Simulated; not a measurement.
## B on Pt(111): change of the work function

Aim: the work function of Pt(111) at several coverages of B (fcc site), and the dipole that each adsorbate carries.

Method: plane-wave DFT, PBE, built-in PAW.

### 1. Starting point

The cell holds 4 atoms: 4 Pt. Its edges and angles: a = 2.772 Å, b = 2.772 Å, c = 24.790 Å, α = 90.0°, β = 90.0°, γ = 60.0°. Vacuum lies along c.

### 2. The clean slab

The bare slab comes first, as the zero from which every change is counted. The two lowest layers are held at bulk places and the upper ones relax. The dipole correction removes the false field that a one-sided slab makes across the periodic vacuum, so each face gets a flat vacuum level of its own.

Contents of input.yaml:

```yaml
crystal:
  lattice:
    - [2.7718585823, 0.0, 0.0]
    - [1.3859292911, 2.4004999479, 0.0]
    - [0.0, 0.0, 24.7896391657]
  atoms:
    - { symbol: Pt, position: [0.0, 0.0, 0.3630549013] }
    - { symbol: Pt, position: [0.3333333333, 0.3333333333, 0.4543516338] }
    - { symbol: Pt, position: [0.6666666667, 0.6666666667, 0.5456483662] }
    - { symbol: Pt, position: [0.0, 0.0, 0.6369450987] }
kpoints:
  mp_grid: { grid: [12, 12, 1] }
hamiltonian:
  xc: pbe
scf:
  occupations: { method: fermi_dirac, width: 0.1 }
  convergence: { dr2_threshold: 1.0e-08 }
efield:
  axis: 3
  dipole_correction: true
  ramp_position: 0.97
  ramp_width: 0.06
relax:
  f_tol: 0.02
  max_steps: 60
  constraints: [{ sites: [0, 1] }]
output:
  write_potential: true
  write_density: true
  volumetric_format: npy
```

Started as:

```console
> dft run input.yaml --threads 4 --pin off --max-ram 16384MiB --backend cpu --events-out ev --progress --plain --runs-dir out
```

Numbers of over 12 decimals in the logs are rounded to 6 here.

What it wrote:

```text
Engine: dft, aarch64-unknown-linux-gnu
Pseudopotentials: kind: paw
Pseudopotential: Pt, paw, valence charge 18, recommended cutoff 420 eV (normal), Pt.paw
Functional definition: PBE
  parameter kappa = 0.804
  parameter beta = 0.066725
  exchange = pbe_x(kappa = kappa, mu = beta*pi^2/3)
  correlation = pbe_c(beta = beta)
Crystal: 4 atoms, lattice volume = 164.946 Å³
Basis set: ecut = 420 eV, 3263 PW (Γ), exchange–correlation on 40×40×360 points (8 copies of the dense FFT grid, shifted against one another)
Bands: 44, of which v1, the nominal top of the filled ones, is band 36 counted from 1 (35 counted from 0)
Symmetry: 6 space group operations
k-points: 19 of 144 (time reversal used)
Non-local potential: Pt, projectors of the file, l = 0: 3, l = 1: 2, l = 2: 2, l = 3: 1
PAW form: soft (Blöchl's): semilocal exchange-correlation on the pseudo side does not see the compensation charge
PAW one-centre angular grid: Pt, 590 points (default); XC on 64 Gauss nodes
Initial density: superposition of atomic densities (neutral atoms: chi_scale 0, normalization atom), corrected by the library's trained network
Initial wavefunctions: pseudopotential atomic-orbital guess
Functional: x = pbe(κ = 0.804, μ = 0.219515), c = pbe(β = 0.066725)
SCF iter   1: F=—  HF=-50090.991717 eV  |F-HF|=—  |Δ(HF+E_count)|=         —  Δρ=5.75e-3  dr2=3.09e-1  ethr=1.77e-3  p=-0.000 e·Å  D=-7.16e-15 V/Å  ΔV_dip=0.00 eV  dr2_dipole=3.81e-7  V_vac-E_F(+/−)=5.23/5.23 eV  ⟨swp⟩=8.8  Hψ=3876  notcnv=0  defer=3
efield: sawtooth ramp at fractional position 0.9700 (set: `efield.ramp_position`, or a place that a band, a saddle search or an elastic batch's reference lends), width 0.0600; the density the first Hamiltonian is built on has a dipole p = -0.000 e·Å; the dipole correction subtracts the counter field D = -7.16e-15 V/Å, which shifts the + side's vacuum level by +0.00 eV against the − side's; the planar-averaged density in the ramp window peaks in size at 7.4e-6 e/Å³
preconditioner: auto → LDOS  [metal: Δε(μ)=0.021 eV  Ē_g=7.789 eV  σ=0.100 eV  W_gap=0.05  n_scr=18 (ndim 8)  ℏωp=18.3 eV  f_vac=0.582  D(μ)=6.47/eV (n_scr^D=38)  β→1.0]
SCF iter   2: F=—  HF=-50090.990102 eV  |F-HF|=—  |Δ(HF+E_count)|=   1.61e-3  Δρ=3.29e-3  dr2=3.42e-2  ethr=4.29e-4  p=-0.000 e·Å  D=-9.35e-6 V/Å  ΔV_dip=0.00 eV  dr2_dipole=9.91e-8  V_vac-E_F(+/−)=5.71/5.71 eV  ⟨swp⟩=2.5  Hψ=1067  notcnv=0  defer=17
SCF iter   3: F=—  HF=-50090.987444 eV  |F-HF|=—  |Δ(HF+E_count)|=   2.66e-3  Δρ=1.41e-3  dr2=2.98e-2  ethr=4.75e-5  p=0.000 e·Å  D=7.75e-6 V/Å  ΔV_dip=-0.00 eV  dr2_dipole=2.74e-8  V_vac-E_F(+/−)=5.60/5.60 eV  ⟨swp⟩=2.6  Hψ=1528  notcnv=0  defer=17
SCF iter   4: F=—  HF=-50090.985222 eV  |F-HF|=—  |Δ(HF+E_count)|=   2.22e-3  Δρ=6.04e-4  dr2=1.66e-3  ethr=4.14e-5  p=-0.000 e·Å  D=-5.42e-7 V/Å  ΔV_dip=0.00 eV  dr2_dipole=9.16e-11  V_vac-E_F(+/−)=5.69/5.69 eV  ⟨swp⟩=2.1  Hψ=1183  notcnv=0  defer=17
SCF iter   5: F=—  HF=-50090.985125 eV  |F-HF|=—  |Δ(HF+E_count)|=   9.70e-5  Δρ=2.71e-4  dr2=8.45e-5  ethr=2.30e-6  p=-0.000 e·Å  D=-3.90e-7 V/Å  ΔV_dip=0.00 eV  dr2_dipole=9.10e-10  V_vac-E_F(+/−)=5.68/5.68 eV  ⟨swp⟩=2.7  Hψ=1289  notcnv=0  defer=17
SCF iter   6: F=—  HF=-50090.985171 eV  |F-HF|=—  |Δ(HF+E_count)|=   4.56e-5  Δρ=4.16e-5  dr2=6.87e-6  ethr=1.17e-7  p=-0.000 e·Å  D=-3.58e-7 V/Å  ΔV_dip=0.00 eV  dr2_dipole=4.46e-10  V_vac-E_F(+/−)=5.66/5.66 eV  ⟨swp⟩=2.3  Hψ=1289  notcnv=0  defer=17
SCF iter   7: F=—  HF=-50090.985173 eV  |F-HF|=—  |Δ(HF+E_count)|=   1.85e-6  Δρ=1.19e-5  dr2=1.38e-7  ethr=9.54e-9  p=-0.000 e·Å  D=-5.42e-8 V/Å  ΔV_dip=0.00 eV  dr2_dipole=9.52e-11  V_vac-E_F(+/−)=5.66/5.66 eV  ⟨swp⟩=2.1  Hψ=1237  notcnv=0  defer=15
SCF iter   8: F=-50090.985173 eV  HF=-50090.985173 eV  |F-HF|=5.49e-8  |Δ(HF+E_count)|=   2.85e-7  Δρ=3.95e-6  dr2=8.81e-9  ethr=1.39e-11  p=-0.000 e·Å  D=-3.69e-9 V/Å  ΔV_dip=0.00 eV  dr2_dipole=1.60e-11  V_vac-E_F(+/−)=5.66/5.66 eV  ⟨swp⟩=8.6  Hψ=6861  notcnv=0
SCF 1 converged in 8 iterations: F = -50090.985173 eV  dr2 = 8.81e-9
  greatest PAW one-centre occupation: 1.000 electrons in one spin orbital (limit 2), on the Pt atom at site 2 (counted from 0), in its partial waves of l = 0
relax step   1: F+E_penalty+E_count = -50090.98517332 eV  Δ(F+E_penalty+E_count) = +0.000e0 eV  max|allowed force component| = 4.882e-1 eV/Å  Δτ_max = 0.0000 Å  (8 SCF iters, accepted)
Initial density: handed on by an earlier stage of this run
Initial wavefunctions: those handed on with the density
iter 1 solved again at ethr=6.41e-4 eV; its pass at ethr=3.10e-3 eV (dr2=4.62e-1 eV) is discarded
SCF iter   1: F=—  HF=-50091.029097 eV  |F-HF|=—  |Δ(HF+E_count)|=         —  Δρ=1.16e-2  dr2=4.80e-1  ethr=6.41e-4  p=0.000 e·Å  D=2.66e-7 V/Å  ΔV_dip=-0.00 eV  dr2_dipole=1.45e-1  V_vac-E_F(+/−)=5.71/5.71 eV  ⟨swp⟩=1.3  Hψ=3370  notcnv=0  defer=8
efield: sawtooth ramp at fractional position 0.9700 (set: `efield.ramp_position`, or a place that a band, a saddle search or an elastic batch's reference lends), width 0.0600; the density the first Hamiltonian is built on has a dipole p = 0.000 e·Å; the dipole correction subtracts the counter field D = 2.66e-7 V/Å, which shifts the + side's vacuum level by -0.00 eV against the − side's; the planar-averaged density in the ramp window peaks in size at 3.0e-6 e/Å³
preconditioner: auto → LDOS  [metal: Δε(μ)=0.019 eV  Ē_g=7.721 eV  σ=0.100 eV  W_gap=0.05  n_scr=18 (ndim 8)  ℏωp=18.3 eV  f_vac=0.575  D(μ)=6.64/eV (n_scr^D=50)  β→1.0]
SCF iter   2: F=—  HF=-50091.023852 eV  |F-HF|=—  |Δ(HF+E_count)|=   5.24e-3  Δρ=5.67e-3  dr2=1.45e-1  ethr=6.41e-4  p=0.004 e·Å  D=4.87e-3 V/Å  ΔV_dip=-0.12 eV  dr2_dipole=2.41e-2  V_vac-E_F(+/−)=5.55/5.67 eV  ⟨swp⟩=2.2  Hψ=1413  notcnv=0  defer=8
SCF iter   3: F=—  HF=-50091.004026 eV  |F-HF|=—  |Δ(HF+E_count)|=   1.98e-2  Δρ=2.86e-3  dr2=4.20e-2  ethr=2.02e-4  p=-0.007 e·Å  D=-7.20e-3 V/Å  ΔV_dip=0.18 eV  dr2_dipole=8.42e-5  V_vac-E_F(+/−)=5.86/5.68 eV  ⟨swp⟩=2.5  Hψ=1442  notcnv=0  defer=8
SCF iter   4: F=—  HF=-50090.997103 eV  |F-HF|=—  |Δ(HF+E_count)|=   6.92e-3  Δρ=9.64e-4  dr2=2.01e-3  ethr=5.84e-5  p=-0.003 e·Å  D=-3.38e-3 V/Å  ΔV_dip=0.08 eV  dr2_dipole=4.64e-5  V_vac-E_F(+/−)=5.76/5.68 eV  ⟨swp⟩=2.2  Hψ=1278  notcnv=0  defer=9
SCF iter   5: F=—  HF=-50090.996566 eV  |F-HF|=—  |Δ(HF+E_count)|=   5.37e-4  Δρ=2.91e-4  dr2=3.62e-4  ethr=2.79e-6  p=-0.003 e·Å  D=-2.80e-3 V/Å  ΔV_dip=0.07 eV  dr2_dipole=2.93e-5  V_vac-E_F(+/−)=5.74/5.68 eV  ⟨swp⟩=2.4  Hψ=1502  notcnv=0  defer=14
[...]
SCF iter   5: F=—  HF=-50091.007567 eV  |F-HF|=—  |Δ(HF+E_count)|=   1.08e-4  Δρ=1.80e-4  dr2=2.14e-4  ethr=1.16e-6  p=-0.001 e·Å  D=-7.97e-4 V/Å  ΔV_dip=0.02 eV  dr2_dipole=3.83e-6  V_vac-E_F(+/−)=5.69/5.67 eV  ⟨swp⟩=3.1  Hψ=1402  notcnv=0  defer=18
SCF iter   6: F=—  HF=-50091.007565 eV  |F-HF|=—  |Δ(HF+E_count)|=   1.81e-6  Δρ=9.20e-5  dr2=5.87e-5  ethr=2.97e-7  p=-0.001 e·Å  D=-1.00e-3 V/Å  ΔV_dip=0.02 eV  dr2_dipole=6.27e-8  V_vac-E_F(+/−)=5.70/5.67 eV  ⟨swp⟩=1.1  Hψ=836  notcnv=0  defer=18
SCF iter   7: F=—  HF=-50091.007553 eV  |F-HF|=—  |Δ(HF+E_count)|=   1.18e-5  Δρ=3.49e-5  dr2=1.06e-5  ethr=8.15e-8  p=-0.001 e·Å  D=-1.10e-3 V/Å  ΔV_dip=0.03 eV  dr2_dipole=8.90e-8  V_vac-E_F(+/−)=5.70/5.67 eV  ⟨swp⟩=1.2  Hψ=849  notcnv=0  defer=18
SCF iter   8: F=—  HF=-50091.007547 eV  |F-HF|=—  |Δ(HF+E_count)|=   6.41e-6  Δρ=1.21e-5  dr2=9.31e-7  ethr=1.47e-8  p=-0.001 e·Å  D=-1.07e-3 V/Å  ΔV_dip=0.03 eV  dr2_dipole=4.31e-9  V_vac-E_F(+/−)=5.70/5.67 eV  ⟨swp⟩=1.3  Hψ=862  notcnv=0  defer=18
SCF iter   9: F=—  HF=-50091.007565 eV  |F-HF|=—  |Δ(HF+E_count)|=   1.86e-5  Δρ=4.45e-6  dr2=4.79e-8  ethr=1.29e-9  p=-0.001 e·Å  D=-1.05e-3 V/Å  ΔV_dip=0.03 eV  dr2_dipole=1.77e-11  V_vac-E_F(+/−)=5.70/5.67 eV  ⟨swp⟩=2.0  Hψ=1206  notcnv=0  defer=17
SCF iter  10: F=-50091.007565 eV  HF=-50091.007565 eV  |F-HF|=8.49e-9  |Δ(HF+E_count)|=   3.09e-8  Δρ=1.25e-6  dr2=6.34e-9  ethr=1.39e-11  p=-0.001 e·Å  D=-1.05e-3 V/Å  ΔV_dip=0.03 eV  dr2_dipole=6.37e-10  V_vac-E_F(+/−)=5.70/5.67 eV  ⟨swp⟩=10.8  Hψ=6133  notcnv=0
SCF 3 converged in 10 iterations: F = -50091.007565 eV  dr2 = 6.34e-9
relax step   3: F+E_penalty+E_count = -50091.00756550 eV  Δ(F+E_penalty+E_count) = -1.103e-2 eV  max|allowed force component| = 7.115e-2 eV/Å  Δτ_max = 0.0918 Å  (10 SCF iters, accepted)
SCF iter   1: F=—  HF=-50091.008192 eV  |F-HF|=—  |Δ(HF+E_count)|=         —  Δρ=8.74e-4  dr2=5.06e-3  ethr=8.17e-5  p=-0.001 e·Å  D=-1.05e-3 V/Å  ΔV_dip=0.03 eV  dr2_dipole=1.69e-3  V_vac-E_F(+/−)=5.70/5.68 eV  ⟨swp⟩=2.1  Hψ=1462  notcnv=0  defer=18
efield: sawtooth ramp at fractional position 0.9700 (set: `efield.ramp_position`, or a place that a band, a saddle search or an elastic batch's reference lends), width 0.0600; the density the first Hamiltonian is built on has a dipole p = -0.001 e·Å; the dipole correction subtracts the counter field D = -1.05e-3 V/Å, which shifts the + side's vacuum level by +0.03 eV against the − side's; the planar-averaged density in the ramp window peaks in size at 2.0e-6 e/Å³
preconditioner: auto → LDOS  [metal: Δε(μ)=0.023 eV  Ē_g=7.759 eV  σ=0.100 eV  W_gap=0.06  n_scr=18 (ndim 8)  ℏωp=18.3 eV  f_vac=0.578  D(μ)=6.69/eV (n_scr^D=50)  β→1.0]
SCF iter   2: F=—  HF=-50091.008116 eV  |F-HF|=—  |Δ(HF+E_count)|=   7.63e-5  Δρ=3.88e-4  dr2=1.13e-3  ethr=7.03e-6  p=-0.001 e·Å  D=-6.34e-4 V/Å  ΔV_dip=0.02 eV  dr2_dipole=3.13e-4  V_vac-E_F(+/−)=5.69/5.67 eV  ⟨swp⟩=2.1  Hψ=1263  notcnv=0  defer=18
SCF iter   3: F=—  HF=-50091.008027 eV  |F-HF|=—  |Δ(HF+E_count)|=   8.81e-5  Δρ=2.54e-4  dr2=3.19e-4  ethr=1.57e-6  p=-0.002 e·Å  D=-1.78e-3 V/Å  ΔV_dip=0.04 eV  dr2_dipole=1.14e-6  V_vac-E_F(+/−)=5.72/5.67 eV  ⟨swp⟩=2.1  Hψ=1334  notcnv=0  defer=18
SCF iter   4: F=—  HF=-50091.007979 eV  |F-HF|=—  |Δ(HF+E_count)|=   4.87e-5  Δρ=5.52e-5  dr2=1.73e-5  ethr=4.43e-7  p=-0.001 e·Å  D=-1.25e-3 V/Å  ΔV_dip=0.03 eV  dr2_dipole=8.32e-7  V_vac-E_F(+/−)=5.70/5.67 eV  ⟨swp⟩=2.6  Hψ=1384  notcnv=0  defer=18
SCF iter   5: F=—  HF=-50091.007980 eV  |F-HF|=—  |Δ(HF+E_count)|=   1.25e-6  Δρ=2.60e-5  dr2=4.55e-6  ethr=2.40e-8  p=-0.001 e·Å  D=-1.28e-3 V/Å  ΔV_dip=0.03 eV  dr2_dipole=1.21e-7  V_vac-E_F(+/−)=5.70/5.67 eV  ⟨swp⟩=2.7  Hψ=1356  notcnv=0  defer=18
SCF iter   6: F=—  HF=-50091.007983 eV  |F-HF|=—  |Δ(HF+E_count)|=   2.75e-6  Δρ=1.36e-5  dr2=1.32e-6  ethr=6.32e-9  p=-0.001 e·Å  D=-1.27e-3 V/Å  ΔV_dip=0.03 eV  dr2_dipole=2.79e-9  V_vac-E_F(+/−)=5.70/5.67 eV  ⟨swp⟩=1.2  Hψ=826  notcnv=0  defer=18
SCF iter   7: F=—  HF=-50091.007983 eV  |F-HF|=—  |Δ(HF+E_count)|=   1.03e-7  Δρ=5.23e-6  dr2=2.30e-7  ethr=1.84e-9  p=-0.001 e·Å  D=-1.26e-3 V/Å  ΔV_dip=0.03 eV  dr2_dipole=3.75e-9  V_vac-E_F(+/−)=5.70/5.67 eV  ⟨swp⟩=1.2  Hψ=830  notcnv=0  defer=18
SCF iter   8: F=—  HF=-50091.007983 eV  |F-HF|=—  |Δ(HF+E_count)|=   2.13e-8  Δρ=1.98e-6  dr2=1.77e-8  ethr=3.19e-10  p=-0.001 e·Å  D=-1.27e-3 V/Å  ΔV_dip=0.03 eV  dr2_dipole=2.49e-10  V_vac-E_F(+/−)=5.70/5.67 eV  ⟨swp⟩=1.3  Hψ=909  notcnv=0  defer=18
SCF iter   9: F=-50091.007983 eV  HF=-50091.007983 eV  |F-HF|=3.28e-9  |Δ(HF+E_count)|=   1.65e-8  Δρ=5.76e-7  dr2=7.83e-10  ethr=1.39e-11  p=-0.001 e·Å  D=-1.27e-3 V/Å  ΔV_dip=0.03 eV  dr2_dipole=4.15e-12  V_vac-E_F(+/−)=5.70/5.67 eV  ⟨swp⟩=9.9  Hψ=5738  notcnv=0
SCF 4 converged in 9 iterations: F = -50091.007983 eV  dr2 = 7.83e-10
relax step   4: F+E_penalty+E_count = -50091.00798290 eV  Δ(F+E_penalty+E_count) = -4.174e-4 eV  max|allowed force component| = 3.487e-4 eV/Å  Δτ_max = 0.0131 Å  (9 SCF iters, accepted)
NSCF: frozen V_eff on 19 k-points
the band table was solved once a step of the walk had ended and its energy, with any forces and stress, was formed, with the checks that follow a solve (4584 applications of the Hamiltonian). They found nothing against the state; the energy, forces and stress were not computed again (output.eigenvalues in the input reference)
SCF converged after 9 iterations
Free energy (F): -50091.007983 eV
Harris-Foulkes:  -50091.007983 eV  (|F-HF|=3.28e-9)
Internal energy: -50090.790083 eV  (E = F + TS)
E sigma→0 (E₀):  -50090.899033 eV
Entropy (-TS):   -0.217900 eV (-54.475 meV/atom)
Fermi energy:    4.900471 eV
Dipole field:    D = -0.001269 V/Å  (p = -0.001156 e·Å, saw-weighted, corrected)
Work function:   Φ+ = 5.7030 eV   Φ− = 5.6716 eV
Levels:          The Fermi level and band energies are counted from a zero that moves with the ramp; work functions are not
--- Per-component energies (eV) ---
  E_band       = -1818.910560
  E_kinetic    = 2546.761399
  E_local      = -123966.042925  (includes V_loc(G=0)·N_el)
  E_nonlocal   = 800.189997
  E_hartree    = 60581.101335
  E_xc         = -1044.614578
  E_vxc        = -1207.827318  (∫ρ·V_xc dr)
  E_paw        = -37816.082999  (= ΣΔE_a)
  E_vpaw       = -1154.195293  (= ΣTr[D̂ρ^β])
  E_aug_tail   = 0.000812  (compensation charges beyond the density's cutoff)
  E_efield     = 0.000001  (sawtooth field / dipole correction)
  E_vefield    = 0.003642  (∫n·V_field dr)
  E_ewald      = 48807.896875
  E_smearing   = -0.217900  (= −TS)
  E_closure    = -0.000000  (closes the sum)
  Σ components = -50091.007983   (vs F -50091.007983, Δ=0.00e0)
--- Forces (eV/Å), atoms counted from 1 ---
  atom   1  Pt    -0.00000000    -0.00000000    -0.48014120
  atom   2  Pt     0.00000000    -0.00000000     0.47992532
  atom   3  Pt    -0.00000000    -0.00000000     0.00034872
  atom   4  Pt     0.00000000     0.00000000    -0.00014185
  max |Σ_I F_I| component: 9.01e-6 eV/Å
--- Band table (eV; the first three rows and the last of 19) ---
  k-point 0: bands = [... 32 lower, 3.3721, 3.7295, 3.7295, 4.4538, 4.4538, 4.4677, 4.8736, 4.8736, ... 4 higher]
  k-point 1: bands = [... 32 lower, 3.2564, 3.5694, 3.7370, 3.8498, 4.2372, 4.4477, 4.8839, 5.4119, ... 4 higher]
  k-point 2: bands = [... 32 lower, 3.0456, 3.1540, 3.4980, 3.7132, 4.4250, 4.6025, 4.9064, 6.3631, ... 4 higher]
  k-point 18: bands = [... 32 lower, 4.2535, 4.5924, 4.6084, 4.6216, 9.8513, 9.8824, 9.8903, 10.6257, ... 4 higher]
--- Relaxed structure (4 steps of the walk, 4 accepted, 0 SCFs on fresh bases) ---
  F+E_penalty+E_count = -50091.00798290 eV   max|allowed force component| = 3.487e-4 eV/Å
  atoms:
    - { symbol: Pt, position: [0.0, 0.0, 0.363055] }
    - { symbol: Pt, position: [0.333333, 0.333333, 0.454352] }
    - { symbol: Pt, position: [0.666667, 0.666667, 0.547405] }
    - { symbol: Pt, position: [1.786073762132227e-18, -8.930368810661091e-19, 0.641619] }
```

Elapsed: 17 s, on 4 threads of Arm Neoverse V1, shared host; peak memory 0.49 GiB; 64 s of CPU time.

Relaxation path:

| step | energy less that of the first step (eV) | largest force component (eV/Å) |
| --- | --- | --- |
| 1 | 0.0000 | 0.4882 |
| 2 | -0.0114 | 0.3306 |
| 3 | -0.0224 | 0.0711 |
| 4 | -0.0228 | 0.0003 |

Forces are held to the 6 operations that the run works with; a distortion that breaks them can't arise in this run.

The atoms that moved most (Å):

| atom | dx | dy | dz | length |
| --- | --- | --- | --- | --- |
| Pt4 | 0.000 | 0.000 | 0.116 | 0.116 |
| Pt3 | 0.000 | 0.000 | 0.044 | 0.044 |

Final coordinates:

```xyz
4
Lattice="2.7719 0.0000 0.0000 1.3859 2.4005 0.0000 0.0000 0.0000 24.7896" Properties=species:S:1:pos:R:3
Pt    0.0000    0.0000    9.0000
Pt    1.3859    0.8002   11.2632
Pt    2.7719    1.6003   13.5700
Pt    0.0000    0.0000   15.9055
```

This step gave:

```yaml
energy_at_zero_smearing: -50090.8990 eV
work_function_upper_face: 5.703 eV
work_function_lower_face: 5.672 eV
dipole_along_the_normal: -0.001156 e·Å
step_between_the_vacuum_levels: 0.03145 eV
```

Running mean over 2.263 Å of the planar mean; the ramp of the sawtooth is left out. Electron's electrostatic potential energy less the Fermi level against z:

| z (Å) | electron's electrostatic potential energy less the Fermi level (eV) |
| --- | --- |
| 3.5 | 5.67 |
| 4.0 | 5.67 |
| 4.5 | 5.67 |
| 5.0 | 5.67 |
| 5.5 | 5.66 |
| 6.0 | 5.61 |
| 6.5 | 5.42 |
| 7.0 | 4.60 |
| 7.5 | 1.20 |
| 8.0 | -4.97 |
| 8.5 | -9.97 |
| 9.0 | -11.6 |
| 9.5 | -11.9 |
| 10.0 | -12.1 |
| 10.5 | -12.1 |
| 11.0 | -12.2 |
| 11.5 | -12.1 |
| 12.0 | -11.8 |
| 12.5 | -11.7 |
| 13.0 | -11.9 |
| 13.5 | -12.1 |
| 14.0 | -11.8 |
| 14.5 | -11.2 |
| 15.0 | -11.2 |
| 15.5 | -11.5 |
| 16.0 | -11.3 |
| 16.5 | -9.22 |
| 17.0 | -3.69 |
| 17.5 | 2.21 |
| 18.0 | 4.90 |
| 18.5 | 5.51 |
| 19.0 | 5.66 |
| 19.5 | 5.69 |
| 20.0 | 5.70 |
| 20.5 | 5.70 |
| 21.0 | 5.70 |
| 21.5 | 5.70 |

The relaxation took 4 steps and lowered the energy by 0.023 eV; the largest force on the free atoms ends at 3.5e-4 eV/Å.

The work function of the upper face is 5.70 eV.

[end of part 1 of 4]

[Logs are printed without paths, hosts, clocks, repeated set-up lines and the standing remarks that a program may print on its own settings, such as how far it seeks lower states.]

[Hosts, paths, dates, database ids (printed as entryN), source tags and the programs' standing remarks are cut or masked in the printed files.]

[Maps of the electrostatic potential energy from the program leave out the sawtooth potential of an applied field or a dipole correction, so their vacuum need not be flat; planar profiles and work functions include it.]
